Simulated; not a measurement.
**Quasiparticle gap of ZrS2/ZrSe2 (heterobilayer)**

How far does one-shot GW move the PBE gap of ZrS2/ZrSe2 (heterobilayer)?

Method: PBE, then G0W0 on it, plane waves, PAW.

Report form: the programs' logs are mostly left out.

In doubt: masses and optical values from hybrid runs of this build are listed as unsure (in some of the runs), which bears on the screening that GW takes from such a start.

### 1. Set-up

The cell holds 6 atoms: 2 Zr, 2 S and 2 Se. Cell: a = 3.701 Å, b = 3.701 Å, c = 41.300 Å, α = 90.0°, β = 90.0°, γ = 120.0°. Regions: layer 1 (ZrS2), 3 atoms (1 Zr and 2 S); layer 2 (ZrSe2), 3 atoms (1 Zr and 2 Se). Vacuum lies along c.

The structure was relaxed with PBE-D3(BJ). The runs that relaxed it are not among those shown. The Coulomb interaction is cut off across the vacuum.

### 2. Bands along the symmetry lines

Levels along a band path and on the mesh show where this functional puts the band edges.

This step: DFT, PBE, plane waves, PAW; PAW set soft_1.

input.yaml

```yaml
crystal:
  lattice:
    - [3.7013494777, 0.0, 0.0]
    - [-1.8506747389, 3.205462676, 0.0]
    - [0.0, 0.0, 41.3]
  atoms:
    - { symbol: Zr, position: [0.0, 0.0, 0.4252441365] }
    - { symbol: S, position: [0.3333333333, 0.6666666667, 0.4598859232] }
    - { symbol: S, position: [0.6666666667, 0.3333333333, 0.3905660921] }
    - { symbol: Zr, position: [0.3333333333, 0.6666666667, 0.570327652] }
    - { symbol: Se, position: [0.0, 0.0, 0.6094339079] }
    - { symbol: Se, position: [0.6666666667, 0.3333333333, 0.5313117805] }
  periodic: [true, true, false]
kpoints:
  mp_grid: { grid: [6, 6, 1] }
  band_path:
    path:
      - [0, 0, 0]
      - [0.5, 0, 0]
      - [0.3333333333333, 0.3333333333333, 0]
      - [0, 0, 0]
    npoints: 10
hamiltonian:
  xc: pbe
  pseudopotentials: { kind: paw, paw: { folder: soft_1 } }
scf:
  occupations: { method: fermi_dirac, width: 0.02 }
  n_extra_bands: 6
output:
  eigenvalues: true
  write_density: true
  write_potential: true
  elf: true
  volumetric_format: npy
```

Run with:

```bash
$ dft run input.yaml --threads 8 --pin off --max-ram 17510MiB --backend cpu --events-out ev --progress --plain --runs-dir out
```

The job ended after 7 s (8 threads of Arm Neoverse V1, shared host; peak memory 1.4 GiB).

This step gave:

```
filled bands                    : 34
gap                             : 0.1950 eV
valence top at                  : Γ
conduction bottom at            : M
least direct gap                : 0.6593 eV
cell height                     : 41.3 Å
thickness between outer atoms   : 9.039 Å
ionisation potential (top face) : 5.397 eV
electron affinity (top face)    : 5.202 eV
```

Over mesh and path the gap is 0.195 eV, from k = Γ to k = (0.500, 0.000, 0.000). The least direct gap found is 0.659 eV, at k = Γ. The program's warnings for this run: xc potential rough in thin density.

Electronic bands along the path, in eV, zero at the top of the highest nominally filled band:

| point | band 31 | band 32 | band 33 | band 34 | band 35 | band 36 | band 37 | band 38 |
| --- | --- | --- | --- | --- | --- | --- | --- | --- |
| Γ | -1.06 | -0.97 | 0.00 | 0.00 | 0.66 | 0.66 | 1.06 | 1.06 |
| halfway | -1.89 | -1.39 | -1.00 | -0.99 | 0.55 | 0.66 | 1.80 | 2.19 |
| M | -2.06 | -1.99 | -1.64 | -1.07 | 0.20 | 0.23 | 2.30 | 2.55 |
| halfway | -2.58 | -2.23 | -2.03 | -1.75 | 0.86 | 1.08 | 2.25 | 2.29 |
| K | -2.52 | -2.34 | -2.33 | -2.04 | 1.30 | 1.95 | 2.13 | 2.17 |
| halfway | -2.19 | -1.91 | -1.38 | -1.02 | 1.11 | 1.25 | 1.41 | 1.69 |
| Γ | -1.06 | -0.97 | 0.00 | 0.00 | 0.66 | 0.66 | 1.06 | 1.06 |

Valence density in the ca plane at fractional y = 0.000, with atoms of Zr and Se within 0.2 Å of it. It is the smooth field of the valence electrons, not physical close to the nuclei.

Values in e/Å³, 6 rows by 16 columns, each cell a mean:
```
0.0 0.0 0.0 0.0 0.0 0.0 0.0 0.2 2.6 2.0 0.1 0.0 0.0 0.1 0.1 0.6
0.0 0.0 0.0 0.0 0.0 0.0 0.1 0.2 0.5 0.4 0.2 0.0 0.1 0.2 0.2 0.3
0.0 0.0 0.0 0.0 0.0 0.0 0.1 0.3 0.2 0.2 0.3 0.1 0.2 0.4 0.3 0.2
0.0 0.0 0.0 0.0 0.0 0.0 0.1 0.3 0.2 0.2 0.3 0.1 0.2 0.4 0.3 0.2
0.0 0.0 0.0 0.0 0.0 0.0 0.0 0.2 1.0 0.8 0.1 0.0 0.1 0.1 0.1 0.4
0.0 0.0 0.0 0.0 0.0 0.0 0.0 0.2 3.1 2.4 0.1 0.0 0.0 0.1 0.1 0.7
```
Columns run along c (16.0 Å, from fractional 0.21 to 0.60 of the cell), rows up along a (3.7 Å). Atoms in or near the plane, at fractional coordinates: Zr at (0.43, 0.00).

ELF in the ca plane at fractional y = 0.000, with atoms of Zr and Se within 0.2 Å of it. It is the smooth field of the valence electrons, not physical close to the nuclei.

Values, 6 rows by 16 columns, each cell a mean:
```
0.00 0.00 0.00 0.00 0.00 0.00 0.05 0.12 0.64 0.57 0.10 0.03 0.04 0.12 0.17 0.65
0.00 0.00 0.00 0.00 0.00 0.04 0.32 0.51 0.29 0.29 0.52 0.12 0.31 0.54 0.17 0.42
0.00 0.00 0.00 0.00 0.00 0.11 0.58 0.77 0.37 0.47 0.76 0.23 0.55 0.74 0.25 0.12
0.00 0.00 0.00 0.00 0.00 0.09 0.53 0.73 0.30 0.40 0.73 0.21 0.50 0.72 0.22 0.18
0.00 0.00 0.00 0.00 0.00 0.02 0.21 0.35 0.43 0.37 0.36 0.08 0.20 0.40 0.16 0.53
0.00 0.00 0.00 0.00 0.00 0.00 0.03 0.10 0.59 0.57 0.06 0.02 0.02 0.07 0.18 0.66
```
Columns run along c (16.0 Å, from fractional 0.21 to 0.60 of the cell), rows up along a (3.7 Å). Atoms in or near the plane, at fractional coordinates: Zr at (0.43, 0.00).

### 3. G0W0 on the 6×6×1 mesh

G0W0 replaces the xc potential by a self-energy built once from the orbitals of the start. Levels are corrected in the window of bands that the input names, at points of the mesh.

This step: G0W0 on PBE, plane waves, PAW; PAW set soft_1.

input.yaml, the sections that differ from step 2:

```yaml
kpoints:
  mp_grid: { grid: [6, 6, 1] }
scf:
  occupations: { method: fixed }
  convergence: { dr2_threshold: 1.0e-10 }
gw:
  n_empty_bands: 722
  ecut_chi: 75.0
  qp_bands: [v2, c2]
  qp_kpoints: band_edges
  screening: { model: contour_deformation }
# crystal, hamiltonian: as in step 2
# output: removed
```

Wall time 14 min (8 threads); peak memory 14 GiB; 1.7 h of CPU time.

This step gave:

```
bands summed                                    : 756
plane waves in the screening matrix             : 761
q-points in the mesh                            : 36
G0W0 gap over the corrected points              : 0.8935 eV
k of the valence top                            : 0, 0, 0
k of the conduction bottom                      : 0, -0.5, 0
starting gap on the mesh                        : 0.1943 eV
Z at the valence top                            : 0.7101
Z at the conduction bottom                      : 0.7043
least direct G0W0 gap over the corrected points : 1.590 eV
```

Over 4 of 7 irreducible mesh points the G0W0 gap is 0.893 eV, from k = Γ to k = (0.000, -0.500, 0.000). The PBE gap of this run on the mesh is 0.194 eV. The two states that bound the G0W0 gap lie that far apart at the start, so the correction of the gap is 0.893 − 0.194 = +0.699 eV. The start of this run differs from the step before in occupations.

Labels follow the order of the start: v1 is the top filled band, c1 the lowest empty one; levels that stay degenerate share a row, the window can cut a multiplet, doubted levels are not marked in this list, bands outside the window were not corrected, and the list may be a part of the corrected levels. Levels before and after the correction, in eV, zero at the valence-band top of each column:

```
           conduction bottom  valence top
Kohn-Sham               0.19         0.00
     G0W0               0.89         0.00
```

```csv
,level,occupation,energy (eV)
Kohn-Sham,Γ v2-v1,2,0.000
Kohn-Sham,Γ c1-c2,0,0.657
Kohn-Sham,(0 -0.5 0) v2,2,-1.643
Kohn-Sham,(0 -0.5 0) v1,2,-1.072
Kohn-Sham,(0 -0.5 0) c1,0,0.194
Kohn-Sham,(0 -0.5 0) c2,0,0.230
G0W0,Γ v2-v1,2,0.000
G0W0,Γ c1-c2,0,1.590
G0W0,(0 -0.5 0) v2,2,-1.757
G0W0,(0 -0.5 0) v1,2,-1.164
G0W0,(0 -0.5 0) c1,0,0.893
G0W0,(0 -0.5 0) c2,0,1.039
```

The parts of the quasiparticle energy for the two states that bound the G0W0 gap, in eV on the run's own scale (QP = start + Σx + Σc − Vxc, with Σc at the quasiparticle energy):

```csv
edge,k,band,start,Σx,Σc,Vxc,Z,QP
valence top,Γ,33,−5.435,−17.479,1.409,−15.781,0.710,−5.724
conduction bottom,"(0.000, -0.500, 0.000)",35,−5.240,−10.234,−3.990,−14.634,0.704,−4.831
```

### 4. Spin-orbit coupling in PBE

This run has two-component orbitals with spin-orbit coupling.

This step: DFT, PBE with spin-orbit coupling, plane waves, PAW; PAW set soft_1.

Changes to input.yaml since step 3:

```diff
@@ -15,13 +15,15 @@
   mp_grid: { grid: [6, 6, 1] }
+  band_path:
+    path: [[0.0, 0.0, 0.0], [0.5, 0.0, 0.0], [0.3333333333, 0.3333333333, 0.0]]
+    npoints: 1
 hamiltonian:
   xc: pbe
-  pseudopotentials: { kind: paw, paw: { folder: soft_1 } }
+  pseudopotentials: { kind: paw_fr, paw: { folder: soft_1 } }
 scf:
-  occupations: { method: fixed }
-  convergence: { dr2_threshold: 1.0e-10 }
-gw:
-  n_empty_bands: 722
-  ecut_chi: 75.0
-  qp_bands: [v2, c2]
-  qp_kpoints: band_edges
-  screening: { model: contour_deformation }
+  occupations: { method: fermi_dirac, width: 0.02 }
+  n_extra_bands: 12
+magnetization:
+  noncollinear: true
+  spin_orbit: true
+output:
+  eigenvalues: true
```

The job ended after 24 s (8 threads; peak memory 4 GiB).

This step gave:

- gap: 0.04999 eV
- valence top at: Γ
- conduction bottom at: M
- least direct gap: 0.5285 eV
- cell height: 41.3 Å
- thickness between outer atoms: 9.039 Å
- ionisation potential (top face): 5.244 eV
- electron affinity (top face): 5.194 eV

Over mesh and listed points the gap is 0.050 eV, from k = Γ to k = (0.500, 0.000, 0.000). The least direct gap found is 0.529 eV, at k = Γ. A gap this narrow can be one between bands that have crossed; their order was not checked. It is no wider than five times the smearing of 0.02 eV. PBE+SOC against PBE: 0.050 − 0.195 = −0.145 eV, with the same mesh, set of files (read in its fully relativistic form for the spin-orbit run) and cutoff, and both edges at the same k points. The spin-orbit run sees mesh and listed points alone, so its gap is an upper bound: the coupling can move an edge off these points, the more so as this crystal has no centre of inversion, and the change over the zone, its sign included where it is small, is not known. The order of the bands was not checked, so with a gap cut this far they may have crossed.

### 5. The runs together

Each gap is the least one over the points named; times are wall times on shared hosts, not benchmarks. A G0W0 time includes the run's own self-consistent start. Runs with listed points see these and the mesh alone, so an edge that moves elsewhere is missed. Rows marked * are further runs, not shown as steps, whose inputs differ from the G0W0 step on the same start in the columns given; solver thresholds can differ too. Symmetry makes (0.500, 0.000, 0.000) and (0.000, -0.500, 0.000) one point.

```csv
level,mesh,"files, cutoff","bands summed, screening",points,gap (eV),valence top,conduction bottom,least direct gap (eV),time
PBE,6×6×1,"soft_1 PAW, 420 eV",-,mesh and path,0.195,Γ,"(0.500, 0.000, 0.000)",0.659,7 s
PBE+SOC,6×6×1,"soft_1 PAW, 420 eV",-,mesh and listed points,0.050,Γ,"(0.500, 0.000, 0.000)",0.529,24 s
G0W0@PBE*,6×6×1,"soft_1 PAW, 420 eV","326, 41 eV",4 of 7 irreducible mesh points,0.802,Γ,"(0.000, -0.500, 0.000)",1.509,2.1 min
G0W0@PBE,6×6×1,"soft_1 PAW, 420 eV","756, 75 eV",4 of 7 irreducible mesh points,0.893,Γ,"(0.000, -0.500, 0.000)",1.590,14 min
```

### 6. Results

```yaml
pbe_gap_over_mesh_and_path: 0.195 eV, from k = Γ to k = (0.500, 0.000, 0.000)
g0w0_pbe_gap_over_4_of_7_irreducible_mesh_points: 0.893 eV, from k = Γ to k = (0.000, -0.500, 0.000)
pbe_soc_gap_over_mesh_and_listed_points: 0.050 eV
gw_settings: 6×6×1 mesh, 722 empty bands, screening to 75 eV, PAW set soft_1 files
known_limits: finite bands, screening cutoff and k mesh; no spin-orbit coupling in G0W0
```

What this shows: Over 4 of 7 irreducible mesh points the G0W0 gap is 0.893 eV, from k = Γ to k = (0.000, -0.500, 0.000). The PBE gap of this run on the mesh is 0.194 eV. The two states that bound the G0W0 gap lie that far apart at the start, so the correction of the gap is 0.893 − 0.194 = +0.699 eV. The valence state moves by −5.724 − (−5.435) = −0.289 eV and the conduction state by −4.831 − (−5.240) = +0.409 eV, on the run's own scale; with 326 bands the edge states move by +0.016 and +0.623 eV, so the split between the edges depends on the bands and cutoff. Both edges that PBE shows over mesh and path lie at k points where levels were corrected. Levels at other points were not corrected, so a lower G0W0 gap elsewhere in the zone is not ruled out. From 326 bands and 41 eV to 756 bands and 75 eV the gap moves by 0.893 − 0.802 = +0.091 eV; bands and screening cutoff rise together, so their parts are not told apart. Two runs can't test a law of convergence, so the limit is not known. G0W0 on other starts in this series, not shown as steps and not all at these settings: 1.123 eV on HSE06 (6×6×1, soft_1 PAW, 369 bands, 45 eV). PBE+SOC against PBE: 0.050 − 0.195 = −0.145 eV, with the same mesh, set of files (read in its fully relativistic form for the spin-orbit run) and cutoff, and both edges at the same k points. The spin-orbit run sees mesh and listed points alone, so its gap is an upper bound: the coupling can move an edge off these points, the more so as this crystal has no centre of inversion, and the change over the zone, its sign included where it is small, is not known. The order of the bands was not checked, so with a gap cut this far they may have crossed. What spin-orbit coupling does to the G0W0 levels was not computed, so no sum with the G0W0 gap is formed. The G0W0 runs are scalar-relativistic. No pair of G0W0 runs that differ in the mesh alone is shown (6×6×1 is a supercell whose nearest images lie 22 Å apart), so the error from the mesh is not known here. G0W0 is shown with one set of atomic data (soft_1 PAW), so the error from the files is not known here.

[Paths, hosts, dates, memory and timing lines, banners, echoed tables and standing remarks are left out of the program output.]

[Logs are printed without paths, hosts, clocks, repeated set-up lines and the standing remarks that a program may print on its own settings, such as how far it seeks lower states.]

[Runs of the session that timed out or met a known fault of the program may be left out.]

[Cells called generated may have been cut or substituted from an entry of the Crystallography Open Database or the Materials Project.]

[Hosts, paths, dates, database ids (printed as entryN), source tags and the programs' standing remarks are cut or masked in the printed files.]
